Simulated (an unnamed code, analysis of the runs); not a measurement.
# Scatterers in a linear Na chain, part 4 of 6

Aim: how strongly do single defects scatter electrons in this chain?

unnamed code; DFT LDA, plane waves, PAW; relaxation of a chain's period (the session's first sound run).

So far, conductance of the junction (G₀): step 5 (transmission between the leads, 13 atoms, spin none) 0.999.

### Step 7. Relaxing the junction, 14 atoms, spin none, defect HH set into the chain

This step: DFT LDA, plane waves, PAW; relaxation of a junction in a chain, ends held (unnamed code).

System of this step: linear Na chain, HH set into the chain. The cell holds 14 atoms: 12 Na and 2 H. Cell: a = 7.500 Å, b = 7.500 Å, c = 40.622 Å, α = 90.0°, β = 90.0°, γ = 90.0°. Regions: held atoms, 7 atoms (7 Na); free atoms, 7 atoms (5 Na and 2 H). Vacuum lies along a and b. The structure's axis is c.

7 atoms at the defect are free to relax, while 7 stay where the perfect chain has them, so that the ends still repeat as a lead.

The input, input.yaml:

```yaml
crystal:
  lattice:
    - [7.5, 0.0, 0.0]
    - [0.0, 7.5, 0.0]
    - [0.0, 0.0, 40.6222365149]
  atoms:
    - { symbol: Na, position: [0.5, 0.5, 0.0] }
    - { symbol: Na, position: [0.5, 0.5, 0.080245123] }
    - { symbol: Na, position: [0.5, 0.5, 0.160490247] }
    - { symbol: Na, position: [0.5, 0.5, 0.24073537] }
    - { symbol: Na, position: [0.5, 0.5, 0.320980493] }
    - { symbol: Na, position: [0.5, 0.5, 0.401225616] }
    - { symbol: Na, position: [0.5, 0.5, 0.48147074] }
    - { symbol: Na, position: [0.5, 0.5, 0.598774384] }
    - { symbol: Na, position: [0.5, 0.5, 0.679019507] }
    - { symbol: Na, position: [0.5, 0.5, 0.75926463] }
    - { symbol: Na, position: [0.5, 0.5, 0.839509753] }
    - { symbol: Na, position: [0.5, 0.5, 0.919754877] }
    - { symbol: H, position: [0.5, 0.5, 0.527541566] }
    - { symbol: H, position: [0.5, 0.5, 0.548466066] }
kpoints:
  mp_grid: { grid: [1, 1, 2] }
scf:
  occupations: { method: fermi_dirac, width: 0.05 }
hamiltonian:
  xc: lda
relax:
  constraints: [{ sites: [0, 1, 2, 3, 9, 10, 11] }]
  f_tol: 0.03
  max_steps: 40
```

The run is started by

```
> dft run input.yaml --threads 4 --pin off --max-ram 8192MiB --backend cpu --events-out ev --progress --plain --runs-dir out
```

Numbers of over 12 decimals in the logs are rounded to 6 here.

What it wrote:

```text
[...]
Crystal: 14 atoms, lattice volume = 2285.001 Å³
Basis set: ecut = 420 eV, 44703 PW (Γ)
Bands: 69, of which v1, the nominal top of the filled ones, is band 55 counted from 1 (54 counted from 0)
Symmetry: 8 space group operations
[...]
k-points: 2
[...]
SCF iter   1: F=—  HF=-17623.337816 eV  |F-HF|=—  |Δ(HF+E_count)|=         —  Δρ=3.38e-3  dr2=4.35e0  ethr=1.77e-3  ⟨swp⟩=14.0  Hψ=712  notcnv=0  defer=1
[...]
SCF iter   6: F=-17623.051743 eV  HF=-17623.051750 eV  |F-HF|=7.03e-6  |Δ(HF+E_count)|=   1.45e-5  Δρ=2.03e-5  dr2=1.49e-5  ethr=2.05e-8  ⟨swp⟩=4.5  Hψ=489  notcnv=0
SCF 1 converged in 6 iterations: F = -17623.051743 eV  dr2 = 1.49e-5
[...]
relax step   1: F+E_penalty+E_count = -17623.05174335 eV  Δ(F+E_penalty+E_count) = +0.000e0 eV  max|allowed force component| = 1.540e0 eV/Å  Δτ_max = 0.0000 Å  (6 SCF iters, dr2 threshold 2.25e-5 eV, accepted)
[...]
SCF iter   3: F=-17623.239222 eV  HF=-17623.239263 eV  |F-HF|=4.14e-5  |Δ(HF+E_count)|=   7.95e-5  Δρ=4.66e-5  dr2=9.92e-5  ethr=9.09e-8  ⟨swp⟩=4.0  Hψ=595  notcnv=0
SCF 2 converged in 3 iterations: F = -17623.239222 eV  dr2 = 9.92e-5
relax step   2: F+E_penalty+E_count = -17623.23922176 eV  Δ(F+E_penalty+E_count) = -1.875e-1 eV  max|allowed force component| = 5.396e-1 eV/Å  Δτ_max = 0.1580 Å  (3 SCF iters, dr2 threshold 1.00e-4 eV, accepted)
SCF iter   1: F=—  HF=-17623.306483 eV  |F-HF|=—  |Δ(HF+E_count)|=         —  Δρ=5.12e-4  dr2=1.34e-2  ethr=2.03e-4  ⟨swp⟩=7.5  Hψ=419  notcnv=0  defer=4
[...]
SCF iter   5: F=-17623.305321 eV  HF=-17623.305322 eV  |F-HF|=1.14e-6  |Δ(HF+E_count)|=   9.69e-6  Δρ=3.95e-6  dr2=1.79e-6  ethr=1.65e-8  ⟨swp⟩=4.5  Hψ=383  notcnv=0
SCF 3 converged in 5 iterations: F = -17623.305321 eV  dr2 = 1.79e-6
[...]
relax step   3: F+E_penalty+E_count = -17623.30532112 eV  Δ(F+E_penalty+E_count) = -6.610e-2 eV  max|allowed force component| = 4.695e-1 eV/Å  Δτ_max = 0.1351 Å  (5 SCF iters, dr2 threshold 1.82e-5 eV, accepted)
[...]
relax step   4: F+E_penalty+E_count = -17623.33338596 eV  Δ(F+E_penalty+E_count) = -2.806e-2 eV  max|allowed force component| = 7.648e-2 eV/Å  Δτ_max = 0.1246 Å  (4 SCF iters, dr2 threshold 2.71e-5 eV, accepted)
SCF iter   1: F=—  HF=-17623.340140 eV  |F-HF|=—  |Δ(HF+E_count)|=         —  Δρ=4.50e-4  dr2=6.34e-3  ethr=5.38e-5  ⟨swp⟩=6.0  Hψ=377  notcnv=0  defer=4
[...]
SCF iter   6: F=-17623.338793 eV  HF=-17623.338793 eV  |F-HF|=1.20e-8  |Δ(HF+E_count)|=   6.85e-9  Δρ=9.04e-7  dr2=1.50e-8  ethr=9.09e-11  ⟨swp⟩=5.0  Hψ=392  notcnv=0
SCF 5 converged in 6 iterations: F = -17623.338793 eV  dr2 = 1.50e-8
relax step   5: F+E_penalty+E_count = -17623.33879294 eV  Δ(F+E_penalty+E_count) = -5.407e-3 eV  max|allowed force component| = 1.966e-2 eV/Å  Δτ_max = 0.0599 Å  (6 SCF iters, accepted)
NSCF: frozen V_eff on 2 k-points
the band table was solved once a step of the walk had ended and its energy, with any forces and stress, was formed, with the checks that follow a solve (868 applications of the Hamiltonian). They found nothing against the state; the energy, forces and stress were not computed again (output.eigenvalues in the input reference)
SCF converged after 6 iterations
Free energy (F): -17623.338793 eV
[...]
Internal energy: -17623.285797 eV  (E = F + TS)
E sigma→0 (E₀):  -17623.312295 eV
Entropy (-TS):   -0.052996 eV (-3.785 meV/atom)
Fermi energy:    -2.274823 eV
[...]
--- Forces (eV/Å), atoms counted from 1 ---
  atom   1  Na     0.00000000     0.00000000    -0.04091277
  atom   2  Na     0.00000000     0.00000000     0.04315049
  atom   3  Na    -0.00000000     0.00000000    -0.05235938
  atom   4  Na    -0.00000000     0.00000000    -0.06121001
  atom   5  Na    -0.00000000     0.00000000    -0.00393255
  atom   6  Na     0.00000000     0.00000000    -0.00066457
  atom   7  Na    -0.00000000     0.00000000    -0.01646573
  atom   8  Na     0.00000000     0.00000000     0.00483158
  atom   9  Na    -0.00000000     0.00000000     0.00408208
  atom  10  Na     0.00000000     0.00000000     0.12857289
  atom  11  Na     0.00000000     0.00000000    -0.05824477
  atom  12  Na     0.00000000     0.00000000     0.04511466
  atom  13  H      0.00000000     0.00000000     0.01965554
  atom  14  H      0.00000000     0.00000000    -0.01163280
  max |Σ_I F_I| component: 1.54e-5 eV/Å
--- Band table (eV) ---
  k-point 0: bands = [... 51 lower, -3.0085, -2.8889, -2.6290, -2.4567, -2.0770, -1.8516, -1.3363, -1.0994, ... 10 higher]
  k-point 1: bands = [... 51 lower, -3.0395, -2.8402, -2.6976, -2.3641, -2.1886, -1.7225, -1.4905, -0.9206, ... 10 higher]
--- Relaxed structure (5 steps of the walk, 5 accepted, 0 SCFs on fresh bases) ---
  F+E_penalty+E_count = -17623.33879294 eV   max|allowed force component| = 1.966e-2 eV/Å
  atoms:
    - { symbol: Na, position: [0.5, 0.5, 0.0] }
    - { symbol: Na, position: [0.5, 0.5, 0.080245123] }
    - { symbol: Na, position: [0.5, 0.5, 0.160490247] }
    - { symbol: Na, position: [0.5, 0.5, 0.24073537] }
    - { symbol: Na, position: [0.5, 0.5, 0.316583] }
    - { symbol: Na, position: [0.5, 0.5, 0.395257] }
    - { symbol: Na, position: [0.5, 0.5, 0.469712] }
    - { symbol: Na, position: [0.5, 0.5, 0.606275] }
    - { symbol: Na, position: [0.5, 0.5, 0.680720] }
    - { symbol: Na, position: [0.5, 0.5, 0.75926463] }
    - { symbol: Na, position: [0.5, 0.5, 0.839509753] }
    - { symbol: Na, position: [0.5, 0.5, 0.919754877] }
    - { symbol: H, position: [0.5, 0.5, 0.528081] }
    - { symbol: H, position: [0.5, 0.5, 0.547498] }
```

Elapsed: 14 s, on 4 threads of Intel Xeon Platinum 8488C (Sapphire Rapids), shared host; peak memory 1.8 GiB.

Step by step:

| step | energy less that of the first step (eV) | largest force component (eV/Å) |
| --- | --- | --- |
| 1 | 0.0000 | 1.5397 |
| 2 | -0.1875 | 0.5396 |
| 3 | -0.2536 | 0.4695 |
| 4 | -0.2816 | 0.0765 |
| 5 | -0.2870 | 0.0197 |

The run keeps the 8 symmetry operations that it works with, so distortions that break them were not tested.

The atoms that moved most (Å):

| atom | dx | dy | dz | length |
| --- | --- | --- | --- | --- |
| Na7 | 0.000 | 0.000 | -0.478 | 0.478 |
| Na8 | 0.000 | 0.000 | 0.305 | 0.305 |
| Na6 | 0.000 | 0.000 | -0.242 | 0.242 |
| Na5 | 0.000 | 0.000 | -0.179 | 0.179 |
| Na9 | 0.000 | 0.000 | 0.069 | 0.069 |
| H14 | 0.000 | 0.000 | -0.039 | 0.039 |
| H13 | 0.000 | 0.000 | 0.022 | 0.022 |

Final coordinates:

```cif
data_structure
_symmetry_space_group_name_H-M 'P 1'
_symmetry_Int_Tables_number 1
_cell_length_a 7.5000
_cell_length_b 7.5000
_cell_length_c 40.6222
_cell_angle_alpha 90.000
_cell_angle_beta 90.000
_cell_angle_gamma 90.000
_cell_volume 2285.00
loop_
_atom_site_label
_atom_site_type_symbol
_atom_site_fract_x
_atom_site_fract_y
_atom_site_fract_z
_atom_site_occupancy
Na1 Na 0.50000 0.50000 0.00000 1
Na2 Na 0.50000 0.50000 0.08025 1
Na3 Na 0.50000 0.50000 0.16049 1
Na4 Na 0.50000 0.50000 0.24074 1
Na5 Na 0.50000 0.50000 0.31658 1
Na6 Na 0.50000 0.50000 0.39526 1
Na7 Na 0.50000 0.50000 0.46971 1
Na8 Na 0.50000 0.50000 0.60627 1
Na9 Na 0.50000 0.50000 0.68072 1
Na10 Na 0.50000 0.50000 0.75926 1
Na11 Na 0.50000 0.50000 0.83951 1
Na12 Na 0.50000 0.50000 0.91975 1
H13 H 0.50000 0.50000 0.52808 1
H14 H 0.50000 0.50000 0.54750 1
```

Numbers from this step:

| Property | Result |
| --- | --- |
| energy at zero smearing | -17623.3123 eV |

The largest force component on a free atom ends at 0.020 eV/Å, under the limit of 0.03. The first H ends nearest to H at 0.79 Å. 1 atom of the wire itself, hydrogen apart, moved by over 0.45 Å, up to 0.48 Å.

### Step 8. Transmission between the leads, 14 atoms, spin none

This step: DFT LDA, plane waves, PAW; transmission of a junction in a chain (unnamed code).

The transmission is computed for this geometry in the same way.

The input, input.yaml:

```yaml
crystal:
  lattice:
    - [7.5, 0.0, 0.0]
    - [0.0, 7.5, 0.0]
    - [0.0, 0.0, 40.6222365149]
  atoms:
    - { symbol: Na, position: [0.5, 0.5, 0.0] }
    - { symbol: Na, position: [0.5, 0.5, 0.080245123] }
    - { symbol: Na, position: [0.5, 0.5, 0.160490247] }
    - { symbol: Na, position: [0.5, 0.5, 0.24073537] }
    - { symbol: Na, position: [0.5, 0.5, 0.316582746] }
    - { symbol: Na, position: [0.5, 0.5, 0.3952566982] }
    - { symbol: Na, position: [0.5, 0.5, 0.469711828] }
    - { symbol: Na, position: [0.5, 0.5, 0.6062748617] }
    - { symbol: Na, position: [0.5, 0.5, 0.6807196792] }
    - { symbol: Na, position: [0.5, 0.5, 0.75926463] }
    - { symbol: Na, position: [0.5, 0.5, 0.839509753] }
    - { symbol: Na, position: [0.5, 0.5, 0.919754877] }
    - { symbol: H, position: [0.5, 0.5, 0.5280806646] }
    - { symbol: H, position: [0.5, 0.5, 0.547498048] }
kpoints:
  mp_grid: { grid: [1, 1, 3] }
scf:
  occupations: { method: fermi_dirac, width: 0.05 }
hamiltonian:
  xc: lda
output:
  transmission:
    e_range: [-2, 2]
    de: 0.035
    kmesh: [1, 1]
    reduced_basis: true
    leads: [[11, 0]]
  dos: { projected: true, e_range: [-4, 3] }
  write_potential: true
  write_density: true
  volumetric_format: npy
```

What it wrote:

```text
[...]
Crystal: 14 atoms, lattice volume = 2285.001 Å³
Basis set: ecut = 420 eV, 44703 PW (Γ)
Bands: 69, of which v1, the nominal top of the filled ones, is band 55 counted from 1 (54 counted from 0)
Symmetry: 8 space group operations
[...]
k-points: 2 of 3 (time reversal used)
[...]
SCF iter   1: F=—  HF=-17623.454229 eV  |F-HF|=—  |Δ(HF+E_count)|=         —  Δρ=3.14e-3  dr2=6.64e-1  ethr=1.77e-3  ⟨swp⟩=9.5  Hψ=620  notcnv=0
[...]
SCF iter   8: F=-17623.340724 eV  HF=-17623.340724 eV  |F-HF|=8.13e-9  |Δ(HF+E_count)|=   1.04e-8  Δρ=4.44e-7  dr2=1.65e-8  ethr=9.09e-11  ⟨swp⟩=61.5  Hψ=913  notcnv=0
SCF 1 converged in 8 iterations: F = -17623.340724 eV  dr2 = 1.65e-8
[...]
transmission: 51 of 306 steps passed
transmission: 102 of 306 steps passed
[...]
transmission: 306 of 306 steps passed
SCF converged after 8 iterations
Free energy (F): -17623.340724 eV
[...]
Internal energy: -17623.292623 eV  (E = F + TS)
E sigma→0 (E₀):  -17623.316674 eV
Entropy (-TS):   -0.048102 eV (-3.436 meV/atom)
Fermi energy:    -2.273276 eV
[...]
--- Band table (eV) ---
  k-point 0: bands = [... 51 lower, -3.0085, -2.8888, -2.6290, -2.4565, -2.0767, -1.8511, -1.3360, -1.0988, ... 10 higher]
  k-point 1: bands = [... 51 lower, -3.0320, -2.8533, -2.6806, -2.3896, -2.1590, -1.7571, -1.4511, -0.9692, ... 10 higher]
--- Transmission ---
  basis      : 497 plane waves across, 51 finite elements along
  points     : 1, standing for a mesh of 1 x 1
[...]
filled         : 3.7 meV over the level at which it is neutral
    channels       : 1.000000e0 a spin
[...]
junction   : crystal 0 to crystal 0, 1.63 to 38.99 Å
    transmission   : 3.069049e-1 a spin
[...]
conductance    : 4.1873e13 S/m² at 300 K (4.1848e13 on every other energy)
[...]
resistance     : 1.6622e-2 Ω µm² beyond half of each lead's own
```

Run time: 19 s. Hardware: 4 threads; peak memory 1.8 GiB; 69 s of CPU time.

Numbers from this step:

| Quantity | Value |
| --- | --- |
| energy at zero smearing | -17623.3167 eV |
| transmission at the energy nearest the Fermi level, one spin | 0.3069 |
| step of the lead's Hamiltonian | 4 meV |
| conductance of the junction | 0.3040 G₀ |

The transmission, one spin by energy, zero at the Fermi level:

| energy (eV) | transmission, one spin |
| --- | --- |
| -2.000 | 0 |
| -1.895 | 0 |
| -1.790 | 0 |
| -1.685 | 0 |
| -1.615 | 0 |
| -1.510 | 0 |
| -1.405 | 0 |
| -1.300 | 0 |
| -1.195 | 0 |
| -1.090 | 0 |
| -0.985 | 0 |
| -0.915 | 0 |
| -0.880 | 0.170 |
| -0.810 | 0.111 |
| -0.705 | 0.130 |
| -0.600 | 0.176 |
| -0.495 | 0.195 |
| -0.390 | 0.198 |
| -0.285 | 0.219 |
| -0.215 | 0.245 |
| -0.110 | 0.287 |
| -0.005 | 0.307 |
| 0.100 | 0.297 |
| 0.205 | 0.275 |
| 0.310 | 0.262 |
| 0.415 | 0.264 |
| 0.485 | 0.273 |
| 0.590 | 0.295 |
| 0.695 | 0.320 |
| 0.800 | 0.340 |
| 0.905 | 0.353 |
| 1.010 | 0.361 |
| 1.115 | 0.369 |
| 1.185 | 0.376 |
| 1.290 | 0.391 |
| 1.395 | 0.411 |
| 1.500 | 0.432 |
| 1.605 | 0.449 |
| 1.710 | 0.459 |
| 1.815 | 0.462 |
| 1.885 | 0.463 |

Open channels of the lead, one spin against energy, zero at the Fermi level:

| energy (eV) | open channels of the lead, one spin |
| --- | --- |
| -0.985 | 0 |
| -0.810 | 1 |
| -0.600 | 1 |
| -0.390 | 1 |
| -0.215 | 1 |
| -0.005 | 1 |
| 0.205 | 1 |
| 0.415 | 1 |
| 0.590 | 1 |
| 0.800 | 1 |
| 1.010 | 1 |
| 1.185 | 1 |
| 1.395 | 1 |
| 1.605 | 1 |
| 1.815 | 1 |

Projected DOS an atom over height of the atomic layer and energy from the Fermi level. Layers: Na Na Na Na Na Na Na H H Na Na Na Na Na (hydrogen named only where alone); broadened by a Gaussian of 0.15 eV, since few k-points sample the long cell.

Ten even steps from '0' (0.00 states/eV) to '9' (1.52 states/eV), each cell a mean:
```
22102310013201
22211320013112
11420330023024
22141230032142
33132140041241
32415040050514
33425150061524
55463460063364
77764860068467
77779940049977
22233210002222
00000000000000
00000000000000
00000000000000
00000000000000
00000000000000
00000000000000
00000000000000
00000000000000
00000000000000
00000000000000
00000000000000
```
Columns: height of the atomic layer (Å) from 0 to 37.4 (not evenly spaced); rows upwards: energy from the Fermi level (eV) from -3.98 to 1.47.

The conductance is 0.304 G₀, with 1 channel a spin open in the lead. The lead's Hamiltonian steps by 4.0 meV, which the program lets pass, though it counts in the error estimate.

### Step 9. Landauer integrals, 14 atoms

This step: Landauer integrals over the computed T(E), interpolated linearly between its energies (analysis of the runs above).

Numbers from this step:

```yaml
conductance_at_300_k_interpolated_from_t_e: 0.3037 G₀
thermopower_at_300_k: -0.7326 μV/K
lorenz_number_over_l0: 0.9711
```

T(E) held rigid; rough near sharp steps of T(E). Table of conductance at 300 K by shift of the leads' level:

| shift of the leads' level (eV) | conductance at 300 K (G₀) |
| --- | --- |
| -1.00 | 0.00315 |
| -0.90 | 0.0715 |
| -0.80 | 0.117 |
| -0.75 | 0.120 |
| -0.65 | 0.154 |
| -0.55 | 0.186 |
| -0.45 | 0.196 |
| -0.35 | 0.206 |
| -0.25 | 0.232 |
| -0.20 | 0.251 |
| -0.10 | 0.287 |
| 0.00 | 0.304 |
| 0.10 | 0.295 |
| 0.20 | 0.277 |
| 0.30 | 0.264 |
| 0.35 | 0.262 |
| 0.45 | 0.269 |
| 0.55 | 0.287 |
| 0.65 | 0.310 |
| 0.75 | 0.331 |
| 0.85 | 0.347 |
| 0.90 | 0.352 |
| 1.00 | 0.360 |
| 1.10 | 0.368 |
| 1.20 | 0.379 |
| 1.30 | 0.394 |
| 1.40 | 0.412 |
| 1.45 | 0.422 |
| 1.55 | 0.440 |
| 1.65 | 0.454 |

T(E) held rigid; rough near sharp steps of T(E). Thermopower at 300 K against shift of the leads' level:

| shift of the leads' level (eV) | thermopower at 300 K (μV/K) |
| --- | --- |
| -1.00 | -406 |
| -0.90 | -109 |
| -0.80 | -3.53 |
| -0.75 | -11.5 |
| -0.65 | -18.2 |
| -0.55 | -8.02 |
| -0.45 | -2.32 |
| -0.35 | -6.25 |
| -0.25 | -10.9 |
| -0.20 | -11.1 |
| -0.10 | -7.22 |
| 0.00 | -0.733 |
| 0.10 | 3.91 |
| 0.20 | 4.55 |
| 0.30 | 1.89 |
| 0.35 | -9.3e-4 |
| 0.45 | -3.49 |
| 0.55 | -5.42 |
| 0.65 | -5.42 |
| 0.75 | -4.15 |
| 0.85 | -2.64 |
| 0.90 | -2.06 |
| 1.00 | -1.51 |
| 1.10 | -1.75 |
| 1.20 | -2.47 |
| 1.30 | -3.19 |
| 1.40 | -3.47 |
| 1.45 | -3.37 |
| 1.55 | -2.67 |
| 1.65 | -1.59 |

The two levels move by half the bias each and T(E) is held rigid. Table of current from the zero-bias T(E) by bias:

| bias (V) | current from the zero-bias T(E) (μA) |
| --- | --- |
| 0.000 | 0 |
| 0.100 | 2.34 |
| 0.200 | 4.64 |
| 0.300 | 6.85 |
| 0.400 | 8.95 |
| 0.500 | 10.9 |
| 0.600 | 12.8 |
| 0.700 | 14.7 |
| 0.800 | 16.5 |
| 0.900 | 18.3 |
| 1.000 | 20.1 |
| 1.100 | 21.9 |
| 1.200 | 23.7 |
| 1.300 | 25.6 |
| 1.400 | 27.3 |
| 1.500 | 29.1 |
| 1.600 | 30.8 |
| 1.700 | 32.6 |
| 1.800 | 34.4 |
| 1.900 | 35.9 |
| 2.000 | 37.3 |

The thermopower is -0.733 μV/K. The Lorenz ratio is 0.97, where the Wiedemann-Franz law gives 1. Moving the level by up to 0.1 eV either way gives -7.2 to 3.9 μV/K.

(Continued in part 5 of 6.)

[Logs are printed without paths, hosts, clocks, repeated set-up lines and the standing remarks that a program may print on its own settings, such as how far it seeks lower states.]

[Hosts, paths, dates, database ids (printed as entryN), source tags and the programs' standing remarks are cut or masked in the printed files.]
